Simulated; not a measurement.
## Br on Pd(111): change of the work function

Wanted: Δφ(θ) for Br/Pd(111), starting from the fcc site.

Method: plane-wave DFT, PBE, built-in PAW.

### 1. Starting point

The cell holds 4 atoms: 4 Pd. Its edges and angles: a = 2.751 Å, b = 2.751 Å, c = 24.738 Å, α = 90.0°, β = 90.0°, γ = 60.0°. Vacuum lies along c.

### 2. The clean slab

The bare slab comes first, as the zero from which every change is counted. The two lowest layers are held at bulk places and the upper ones relax. The dipole correction removes the false field that a one-sided slab makes across the periodic vacuum, so each face gets a flat vacuum level of its own.

The input, input.yaml:

```yaml
crystal:
  lattice:
    - [2.7506453788, 0.0, 0.0]
    - [1.3753226894, 2.3821287749, 0.0]
    - [0.0, 0.0, 24.7376776414]
  atoms:
    - { symbol: Pd, position: [0.0, 0.0, 0.3638174986] }
    - { symbol: Pd, position: [0.3333333333, 0.3333333333, 0.4546058329] }
    - { symbol: Pd, position: [0.6666666667, 0.6666666667, 0.5453941671] }
    - { symbol: Pd, position: [0.0, 0.0, 0.6361825014] }
kpoints:
  mp_grid: { grid: [12, 12, 1] }
hamiltonian:
  xc: pbe
scf:
  occupations: { method: fermi_dirac, width: 0.1 }
  convergence: { dr2_threshold: 1.0e-08 }
efield:
  axis: 3
  dipole_correction: true
  ramp_position: 0.97
  ramp_width: 0.06
relax:
  f_tol: 0.02
  max_steps: 60
  constraints: [{ sites: [0, 1] }]
output:
  write_potential: true
  write_density: true
  volumetric_format: npy
```

Started as:

```
dft run input.yaml --threads 4 --pin off --max-ram 16384MiB --backend cpu --events-out ev --progress --plain --runs-dir out
```

Numbers of over 12 decimals in the logs are rounded to 6 here.

Log:

```text
Engine: dft, aarch64-unknown-linux-gnu
Pseudopotentials: kind: paw
Pseudopotential: Pd, paw, valence charge 18, recommended cutoff 420 eV (normal), Pd.paw
Functional definition: PBE
  parameter kappa = 0.804
  parameter beta = 0.066725
  exchange = pbe_x(kappa = kappa, mu = beta*pi^2/3)
  correlation = pbe_c(beta = beta)
Crystal: 4 atoms, lattice volume = 162.091 Å³
Basis set: ecut = 420 eV, 3173 PW (Γ), exchange–correlation on 40×40×360 points (8 copies of the dense FFT grid, shifted against one another)
Bands: 44, of which v1, the nominal top of the filled ones, is band 36 counted from 1 (35 counted from 0)
Symmetry: 6 space group operations
k-points: 19 of 144 (time reversal used)
Non-local potential: Pd, projectors of the file, l = 0: 2, l = 1: 2, l = 2: 2, l = 3: 1
PAW form: soft (Blöchl's): semilocal exchange-correlation on the pseudo side does not see the compensation charge
PAW one-centre angular grid: Pd, 590 points (default); XC on 64 Gauss nodes
Initial density: superposition of atomic densities (neutral atoms: chi_scale 0, normalization atom), corrected by the library's trained network
Initial wavefunctions: pseudopotential atomic-orbital guess
Functional: x = pbe(κ = 0.804, μ = 0.219515), c = pbe(β = 0.066725)
SCF iter   1: F=—  HF=-27890.455168 eV  |F-HF|=—  |Δ(HF+E_count)|=         —  Δρ=1.07e-2  dr2=1.28e0  ethr=1.77e-3  p=0.000 e·Å  D=6.33e-14 V/Å  ΔV_dip=-0.00 eV  dr2_dipole=3.98e-8  V_vac-E_F(+/−)=4.91/4.91 eV  ⟨swp⟩=8.8  Hψ=3801  notcnv=0  defer=5
efield: sawtooth ramp at fractional position 0.9700 (set: `efield.ramp_position`, or a place that a band, a saddle search or an elastic batch's reference lends), width 0.0600; the density the first Hamiltonian is built on has a dipole p = 0.000 e·Å; the dipole correction subtracts the counter field D = 6.33e-14 V/Å, which shifts the + side's vacuum level by -0.00 eV against the − side's; the planar-averaged density in the ramp window peaks in size at 1.0e-5 e/Å³
preconditioner: auto → LDOS  [metal: Δε(μ)=0.013 eV  Ē_g=7.392 eV  σ=0.100 eV  W_gap=0.03  n_scr=18 (ndim 8)  ℏωp=18.4 eV  f_vac=0.591  D(μ)=8.60/eV (n_scr^D=102)  β→1.0]
SCF iter   2: F=—  HF=-27890.433596 eV  |F-HF|=—  |Δ(HF+E_count)|=   2.16e-2  Δρ=7.31e-3  dr2=1.75e-1  ethr=1.77e-3  p=0.000 e·Å  D=1.46e-6 V/Å  ΔV_dip=-0.00 eV  dr2_dipole=8.34e-8  V_vac-E_F(+/−)=5.24/5.24 eV  ⟨swp⟩=2.3  Hψ=1056  notcnv=0  defer=19
SCF iter   3: F=—  HF=-27890.425873 eV  |F-HF|=—  |Δ(HF+E_count)|=   7.72e-3  Δρ=2.98e-3  dr2=1.13e-1  ethr=2.44e-4  p=-0.000 e·Å  D=-3.12e-6 V/Å  ΔV_dip=0.00 eV  dr2_dipole=6.87e-8  V_vac-E_F(+/−)=5.17/5.17 eV  ⟨swp⟩=2.2  Hψ=1106  notcnv=0  defer=23
SCF iter   4: F=—  HF=-27890.422750 eV  |F-HF|=—  |Δ(HF+E_count)|=   3.12e-3  Δρ=6.69e-4  dr2=1.33e-3  ethr=1.57e-4  p=-0.000 e·Å  D=-9.11e-6 V/Å  ΔV_dip=0.00 eV  dr2_dipole=1.17e-8  V_vac-E_F(+/−)=5.25/5.25 eV  ⟨swp⟩=1.6  Hψ=832  notcnv=0  defer=23
SCF iter   5: F=—  HF=-27890.423193 eV  |F-HF|=—  |Δ(HF+E_count)|=   4.43e-4  Δρ=1.74e-4  dr2=5.12e-5  ethr=1.85e-6  p=-0.000 e·Å  D=-1.21e-6 V/Å  ΔV_dip=0.00 eV  dr2_dipole=2.43e-10  V_vac-E_F(+/−)=5.25/5.25 eV  ⟨swp⟩=2.1  Hψ=1258  notcnv=0  defer=23
SCF iter   6: F=—  HF=-27890.423233 eV  |F-HF|=—  |Δ(HF+E_count)|=   3.95e-5  Δρ=4.92e-5  dr2=8.06e-6  ethr=7.11e-8  p=-0.000 e·Å  D=-9.74e-7 V/Å  ΔV_dip=0.00 eV  dr2_dipole=6.60e-11  V_vac-E_F(+/−)=5.24/5.24 eV  ⟨swp⟩=2.5  Hψ=1397  notcnv=0  defer=23
SCF iter   7: F=—  HF=-27890.423234 eV  |F-HF|=—  |Δ(HF+E_count)|=   1.15e-6  Δρ=1.81e-5  dr2=4.03e-7  ethr=1.12e-8  p=-0.000 e·Å  D=-6.48e-7 V/Å  ΔV_dip=0.00 eV  dr2_dipole=1.00e-11  V_vac-E_F(+/−)=5.24/5.24 eV  ⟨swp⟩=3.2  Hψ=1510  notcnv=0  defer=20
SCF iter   8: F=—  HF=-27890.423235 eV  |F-HF|=—  |Δ(HF+E_count)|=   1.67e-6  Δρ=6.07e-6  dr2=5.44e-8  ethr=5.59e-10  p=-0.000 e·Å  D=-2.98e-7 V/Å  ΔV_dip=0.00 eV  dr2_dipole=2.98e-13  V_vac-E_F(+/−)=5.24/5.24 eV  ⟨swp⟩=2.6  Hψ=1458  notcnv=0  defer=20
SCF iter   9: F=-27890.423236 eV  HF=-27890.423236 eV  |F-HF|=1.10e-8  |Δ(HF+E_count)|=   2.61e-7  Δρ=1.39e-6  dr2=5.24e-9  ethr=1.39e-11  p=-0.000 e·Å  D=-1.17e-7 V/Å  ΔV_dip=0.00 eV  dr2_dipole=1.01e-13  V_vac-E_F(+/−)=5.24/5.24 eV  ⟨swp⟩=9.9  Hψ=5869  notcnv=0
SCF 1 converged in 9 iterations: F = -27890.423236 eV  dr2 = 5.24e-9
  greatest PAW one-centre occupation: 0.999 electrons in one spin orbital (limit 2), on the Pd atom at site 3 (counted from 0), in its partial waves of l = 0
relax step   1: F+E_penalty+E_count = -27890.42323570 eV  Δ(F+E_penalty+E_count) = +0.000e0 eV  max|allowed force component| = 3.166e-1 eV/Å  Δτ_max = 0.0000 Å  (9 SCF iters, accepted)
Initial density: handed on by an earlier stage of this run
Initial wavefunctions: those handed on with the density
iter 1 solved again at ethr=2.12e-4 eV; its pass at ethr=3.10e-3 eV (dr2=1.53e-1 eV) is discarded
SCF iter   1: F=—  HF=-27890.473008 eV  |F-HF|=—  |Δ(HF+E_count)|=         —  Δρ=1.03e-2  dr2=1.69e-1  ethr=2.12e-4  p=-0.000 e·Å  D=-1.13e-6 V/Å  ΔV_dip=0.00 eV  dr2_dipole=2.24e-3  V_vac-E_F(+/−)=5.27/5.27 eV  ⟨swp⟩=1.9  Hψ=3276  notcnv=0  defer=23
efield: sawtooth ramp at fractional position 0.9700 (set: `efield.ramp_position`, or a place that a band, a saddle search or an elastic batch's reference lends), width 0.0600; the density the first Hamiltonian is built on has a dipole p = -0.000 e·Å; the dipole correction subtracts the counter field D = -1.13e-6 V/Å, which shifts the + side's vacuum level by +0.00 eV against the − side's; the planar-averaged density in the ramp window peaks in size at 5.9e-6 e/Å³
preconditioner: auto → LDOS  [metal: Δε(μ)=0.027 eV  Ē_g=7.480 eV  σ=0.100 eV  W_gap=0.07  n_scr=18 (ndim 8)  ℏωp=18.4 eV  f_vac=0.586  D(μ)=8.63/eV (n_scr^D=102)  β→1.0]
SCF iter   2: F=—  HF=-27890.485252 eV  |F-HF|=—  |Δ(HF+E_count)|=   1.22e-2  Δρ=8.04e-3  dr2=2.31e-1  ethr=2.12e-4  p=0.009 e·Å  D=1.02e-2 V/Å  ΔV_dip=-0.25 eV  dr2_dipole=2.06e-2  V_vac-E_F(+/−)=5.00/5.25 eV  ⟨swp⟩=3.1  Hψ=1628  notcnv=0  defer=23
SCF iter   3: F=—  HF=-27890.436922 eV  |F-HF|=—  |Δ(HF+E_count)|=   4.83e-2  Δρ=1.43e-3  dr2=7.38e-3  ethr=2.12e-4  p=-0.000 e·Å  D=-2.15e-5 V/Å  ΔV_dip=0.00 eV  dr2_dipole=1.42e-3  V_vac-E_F(+/−)=5.26/5.25 eV  ⟨swp⟩=2.2  Hψ=1432  notcnv=0  defer=23
SCF iter   4: F=—  HF=-27890.436362 eV  |F-HF|=—  |Δ(HF+E_count)|=   5.60e-4  Δρ=7.26e-4  dr2=1.35e-3  ethr=1.03e-5  p=-0.000 e·Å  D=-2.56e-4 V/Å  ΔV_dip=0.01 eV  dr2_dipole=1.69e-4  V_vac-E_F(+/−)=5.26/5.25 eV  ⟨swp⟩=2.6  Hψ=1517  notcnv=0  defer=23
[...]
SCF iter   9: F=—  HF=-27890.436094 eV  |F-HF|=—  |Δ(HF+E_count)|=   1.66e-6  Δρ=6.83e-6  dr2=2.04e-7  ethr=3.69e-9  p=-0.001 e·Å  D=-1.18e-3 V/Å  ΔV_dip=0.03 eV  dr2_dipole=1.91e-9  V_vac-E_F(+/−)=5.28/5.25 eV  ⟨swp⟩=1.6  Hψ=936  notcnv=0  defer=23
SCF iter  10: F=—  HF=-27890.436094 eV  |F-HF|=—  |Δ(HF+E_count)|=   1.41e-7  Δρ=2.36e-6  dr2=2.45e-8  ethr=2.83e-10  p=-0.001 e·Å  D=-1.18e-3 V/Å  ΔV_dip=0.03 eV  dr2_dipole=5.00e-10  V_vac-E_F(+/−)=5.28/5.25 eV  ⟨swp⟩=1.9  Hψ=1008  notcnv=0  defer=23
SCF iter  11: F=-27890.436094 eV  HF=-27890.436094 eV  |F-HF|=3.60e-9  |Δ(HF+E_count)|=   2.10e-8  Δρ=9.21e-7  dr2=4.42e-9  ethr=1.39e-11  p=-0.001 e·Å  D=-1.17e-3 V/Å  ΔV_dip=0.03 eV  dr2_dipole=6.45e-12  V_vac-E_F(+/−)=5.28/5.25 eV  ⟨swp⟩=9.1  Hψ=5455  notcnv=0
SCF 2 converged in 11 iterations: F = -27890.436094 eV  dr2 = 4.42e-9
  greatest PAW one-centre occupation: 0.999 electrons in one spin orbital (limit 2), on the Pd atom at site 0 (counted from 0), in its partial waves of l = 0
relax step   2: F+E_penalty+E_count = -27890.43609399 eV  Δ(F+E_penalty+E_count) = -1.286e-2 eV  max|allowed force component| = 1.195e-1 eV/Å  Δτ_max = 0.1491 Å  (11 SCF iters, accepted)
SCF iter   1: F=—  HF=-27890.441862 eV  |F-HF|=—  |Δ(HF+E_count)|=         —  Δρ=3.46e-3  dr2=5.32e-2  ethr=1.86e-4  p=-0.001 e·Å  D=-1.17e-3 V/Å  ΔV_dip=0.03 eV  dr2_dipole=1.25e-2  V_vac-E_F(+/−)=5.27/5.24 eV  ⟨swp⟩=3.7  Hψ=1882  notcnv=0  defer=23
efield: sawtooth ramp at fractional position 0.9700 (set: `efield.ramp_position`, or a place that a band, a saddle search or an elastic batch's reference lends), width 0.0600; the density the first Hamiltonian is built on has a dipole p = -0.001 e·Å; the dipole correction subtracts the counter field D = -1.17e-3 V/Å, which shifts the + side's vacuum level by +0.03 eV against the − side's; the planar-averaged density in the ramp window peaks in size at 4.1e-6 e/Å³
preconditioner: auto → LDOS  [metal: Δε(μ)=0.005 eV  Ē_g=7.445 eV  σ=0.100 eV  W_gap=0.01  n_scr=18 (ndim 8)  ℏωp=18.4 eV  f_vac=0.586  D(μ)=8.75/eV (n_scr^D=102)  β→1.0]
SCF iter   2: F=—  HF=-27890.442574 eV  |F-HF|=—  |Δ(HF+E_count)|=   7.12e-4  Δρ=2.46e-3  dr2=2.49e-2  ethr=7.39e-5  p=-0.004 e·Å  D=-4.16e-3 V/Å  ΔV_dip=0.10 eV  dr2_dipole=3.71e-3  V_vac-E_F(+/−)=5.35/5.25 eV  ⟨swp⟩=2.0  Hψ=1476  notcnv=0  defer=23
SCF iter   3: F=—  HF=-27890.438246 eV  |F-HF|=—  |Δ(HF+E_count)|=   4.33e-3  Δρ=5.40e-4  dr2=2.62e-3  ethr=3.45e-5  p=-0.001 e·Å  D=-7.90e-4 V/Å  ΔV_dip=0.02 eV  dr2_dipole=6.99e-4  V_vac-E_F(+/−)=5.27/5.25 eV  ⟨swp⟩=2.0  Hψ=1237  notcnv=0  defer=23
SCF iter   4: F=—  HF=-27890.438154 eV  |F-HF|=—  |Δ(HF+E_count)|=   9.19e-5  Δρ=2.67e-4  dr2=2.39e-4  ethr=3.64e-6  p=-0.001 e·Å  D=-8.37e-4 V/Å  ΔV_dip=0.02 eV  dr2_dipole=2.30e-5  V_vac-E_F(+/−)=5.27/5.25 eV  ⟨swp⟩=2.1  Hψ=1201  notcnv=0  defer=23
SCF iter   5: F=—  HF=-27890.438115 eV  |F-HF|=—  |Δ(HF+E_count)|=   3.93e-5  Δρ=6.91e-5  dr2=2.80e-5  ethr=3.32e-7  p=-0.001 e·Å  D=-7.61e-4 V/Å  ΔV_dip=0.02 eV  dr2_dipole=4.25e-6  V_vac-E_F(+/−)=5.27/5.25 eV  ⟨swp⟩=2.0  Hψ=1164  notcnv=0  defer=23
SCF iter   6: F=—  HF=-27890.438114 eV  |F-HF|=—  |Δ(HF+E_count)|=   9.50e-7  Δρ=3.89e-5  dr2=5.54e-6  ethr=3.89e-8  p=-0.001 e·Å  D=-7.43e-4 V/Å  ΔV_dip=0.02 eV  dr2_dipole=8.65e-8  V_vac-E_F(+/−)=5.27/5.25 eV  ⟨swp⟩=2.1  Hψ=1071  notcnv=0  defer=23
SCF iter   7: F=—  HF=-27890.438111 eV  |F-HF|=—  |Δ(HF+E_count)|=   3.36e-6  Δρ=2.05e-5  dr2=2.14e-6  ethr=7.70e-9  p=-0.001 e·Å  D=-7.64e-4 V/Å  ΔV_dip=0.02 eV  dr2_dipole=1.72e-12  V_vac-E_F(+/−)=5.27/5.25 eV  ⟨swp⟩=1.5  Hψ=905  notcnv=0  defer=23
SCF iter   8: F=—  HF=-27890.438111 eV  |F-HF|=—  |Δ(HF+E_count)|=   1.22e-7  Δρ=8.82e-6  dr2=3.83e-7  ethr=2.97e-9  p=-0.001 e·Å  D=-7.82e-4 V/Å  ΔV_dip=0.02 eV  dr2_dipole=8.94e-11  V_vac-E_F(+/−)=5.27/5.25 eV  ⟨swp⟩=1.6  Hψ=876  notcnv=0  defer=23
SCF iter   9: F=—  HF=-27890.438111 eV  |F-HF|=—  |Δ(HF+E_count)|=   1.20e-7  Δρ=2.88e-6  dr2=3.25e-8  ethr=5.32e-10  p=-0.001 e·Å  D=-7.82e-4 V/Å  ΔV_dip=0.02 eV  dr2_dipole=1.32e-10  V_vac-E_F(+/−)=5.27/5.25 eV  ⟨swp⟩=1.4  Hψ=891  notcnv=0  defer=23
SCF iter  10: F=-27890.438111 eV  HF=-27890.438111 eV  |F-HF|=9.09e-9  |Δ(HF+E_count)|=   6.31e-8  Δρ=1.12e-6  dr2=4.80e-9  ethr=1.39e-11  p=-0.001 e·Å  D=-7.77e-4 V/Å  ΔV_dip=0.02 eV  dr2_dipole=2.32e-11  V_vac-E_F(+/−)=5.27/5.25 eV  ⟨swp⟩=9.2  Hψ=5451  notcnv=0
SCF 3 converged in 10 iterations: F = -27890.438111 eV  dr2 = 4.80e-9
relax step   3: F+E_penalty+E_count = -27890.43811104 eV  Δ(F+E_penalty+E_count) = -2.017e-3 eV  max|allowed force component| = 1.002e-2 eV/Å  Δτ_max = 0.0431 Å  (10 SCF iters, accepted)
NSCF: frozen V_eff on 19 k-points
the band table was solved once a step of the walk had ended and its energy, with any forces and stress, was formed, with the checks that follow a solve (4651 applications of the Hamiltonian). They found nothing against the state; the energy, forces and stress were not computed again (output.eigenvalues in the input reference)
WARN: The input density's exchange-correlation potential varies sharply where the density is thin. Do not read a vacuum level from v_tot or v_xc, or from such a field of the output density. On a cell that repeats whose density bears no net charge and no dipole along the vacuum's axis use v_es (v_loc + v_h of the components); under efield.dipole_correction with no amplitude use v_es + v_field, which holds any external [...]
SCF converged after 10 iterations
Free energy (F): -27890.438111 eV
Harris-Foulkes:  -27890.438111 eV  (|F-HF|=9.09e-9)
Internal energy: -27890.160758 eV  (E = F + TS)
E sigma→0 (E₀):  -27890.299434 eV
Entropy (-TS):   -0.277353 eV (-69.338 meV/atom)
Fermi energy:    3.865219 eV
Dipole field:    D = -0.000784 V/Å  (p = -0.000703 e·Å, saw-weighted, corrected)
Work function:   Φ+ = 5.2682 eV   Φ− = 5.2488 eV
Levels:          The Fermi level and band energies are counted from a zero that moves with the ramp; work functions are not
--- Per-component energies (eV) ---
  E_band       = -1676.700701
  E_kinetic    = 2053.458324
  E_local      = -127765.328557  (includes V_loc(G=0)·N_el)
  E_nonlocal   = 869.748791
  E_hartree    = 62664.014762
  E_xc         = -672.789627
  E_vxc        = -843.766960  (∫ρ·V_xc dr)
  E_paw        = -15001.631602  (= ΣΔE_a)
  E_vpaw       = -1318.850886  (= ΣTr[D̂ρ^β])
  E_aug_tail   = 0.000881  (compensation charges beyond the density's cutoff)
  E_efield     = 0.000000  (sawtooth field / dipole correction)
  E_vefield    = 0.002175  (∫n·V_field dr)
  E_ewald      = 49962.366270
  E_smearing   = -0.277353  (= −TS)
  E_closure    = -0.000000  (closes the sum)
  Σ components = -27890.438111   (vs F -27890.438111, Δ=0.00e0)
--- Forces (eV/Å), atoms counted from 1 ---
  atom   1  Pd     0.00000000    -0.00000000    -0.31322260
  atom   2  Pd    -0.00000000    -0.00000000     0.30972277
  atom   3  Pd     0.00000000     0.00000000    -0.00649868
  atom   4  Pd     0.00000000     0.00000000     0.01001665
  max |Σ_I F_I| component: 1.81e-5 eV/Å
--- Band table (eV; the first three rows and the last of 19) ---
  k-point 0: bands = [... 32 lower, 2.6989, 2.9476, 2.9476, 3.4679, 3.4679, 3.7710, 3.7710, 4.2819, ... 4 higher]
  k-point 1: bands = [... 32 lower, 2.6192, 2.9508, 2.9602, 3.1225, 3.4642, 3.5262, 3.7785, 4.8762, ... 4 higher]
  k-point 2: bands = [... 32 lower, 2.5130, 2.5291, 2.9094, 2.9320, 3.4494, 3.7948, 4.0102, 5.8227, ... 4 higher]
  k-point 18: bands = [... 32 lower, 3.3435, 3.5770, 3.6104, 3.6222, 10.1875, 10.3728, 10.3815, 11.0947, ... 4 higher]
--- Relaxed structure (3 steps of the walk, 3 accepted, 0 SCFs on fresh bases) ---
  F+E_penalty+E_count = -27890.43811104 eV   max|allowed force component| = 1.002e-2 eV/Å
  atoms:
    - { symbol: Pd, position: [0.0, 0.0, 0.3638174986] }
    - { symbol: Pd, position: [0.333333, 0.333333, 0.454606] }
    - { symbol: Pd, position: [0.666667, 0.666667, 0.547339] }
    - { symbol: Pd, position: [0, 0, 0.640465] }
```

Wall time 11 s (4 threads of Arm Neoverse V1, shared host); peak memory 0.49 GiB.

The steps of the relaxation:

| step | energy less that of the first step (eV) | largest force component (eV/Å) |
| --- | --- | --- |
| 1 | 0.0000 | 0.3166 |
| 2 | -0.0129 | 0.1195 |
| 3 | -0.0149 | 0.0100 |

Forces are held to the 6 operations that the run works with; a distortion that breaks them can't arise in this run.

The atoms that moved most (Å):

| atom | dx | dy | dz | length |
| --- | --- | --- | --- | --- |
| Pd4 | 0.000 | 0.000 | 0.106 | 0.106 |
| Pd3 | 0.000 | 0.000 | 0.048 | 0.048 |

Final coordinates:

```xyz
4
Lattice="2.7506 0.0000 0.0000 1.3753 2.3821 0.0000 0.0000 0.0000 24.7377" Properties=species:S:1:pos:R:3
Pd    0.0000    0.0000    9.0000
Pd    1.3753    0.7940   11.2459
Pd    2.7506    1.5881   13.5399
Pd    0.0000    0.0000   15.8436
```

This step gave:

* energy at zero smearing: -27890.2994 eV
* work function, upper face: 5.268 eV
* dipole along the normal: -7.03e-4 e·Å

Running mean over 2.246 Å of the planar mean; the ramp of the sawtooth is left out. The electron's electrostatic potential energy less the Fermi level by z:

| z (Å) | electron's electrostatic potential energy less the Fermi level (eV) |
| --- | --- |
| 3.5 | 5.25 |
| 4.0 | 5.25 |
| 4.5 | 5.25 |
| 5.0 | 5.25 |
| 5.5 | 5.23 |
| 6.0 | 5.19 |
| 6.5 | 5.04 |
| 7.0 | 4.40 |
| 7.5 | 1.79 |
| 8.0 | -3.11 |
| 8.5 | -7.03 |
| 9.0 | -8.25 |
| 9.5 | -8.43 |
| 10.0 | -8.48 |
| 10.5 | -8.52 |
| 11.0 | -8.56 |
| 11.5 | -8.51 |
| 12.0 | -8.24 |
| 12.5 | -8.12 |
| 13.0 | -8.35 |
| 13.5 | -8.50 |
| 14.0 | -8.28 |
| 14.5 | -7.92 |
| 15.0 | -7.94 |
| 15.5 | -8.20 |
| 16.0 | -8.01 |
| 16.5 | -6.08 |
| 17.0 | -1.45 |
| 17.5 | 2.94 |
| 18.0 | 4.73 |
| 18.5 | 5.13 |
| 19.0 | 5.23 |
| 19.5 | 5.26 |
| 20.0 | 5.27 |
| 20.5 | 5.27 |
| 21.0 | 5.27 |
| 21.5 | 5.27 |

The relaxation took 3 steps and lowered the energy by 0.015 eV; the largest force on the free atoms ends at 0.010 eV/Å.

The work function of the upper face is 5.27 eV.

[end of part 1 of 4]

[Logs are printed without paths, hosts, clocks, repeated set-up lines and the standing remarks that a program may print on its own settings, such as how far it seeks lower states.]

[Hosts, paths, dates, database ids (printed as entryN), source tags and the programs' standing remarks are cut or masked in the printed files.]

[Maps of the electrostatic potential energy from the program leave out the sawtooth potential of an applied field or a dipole correction, so their vacuum need not be flat; planar profiles and work functions include it.]
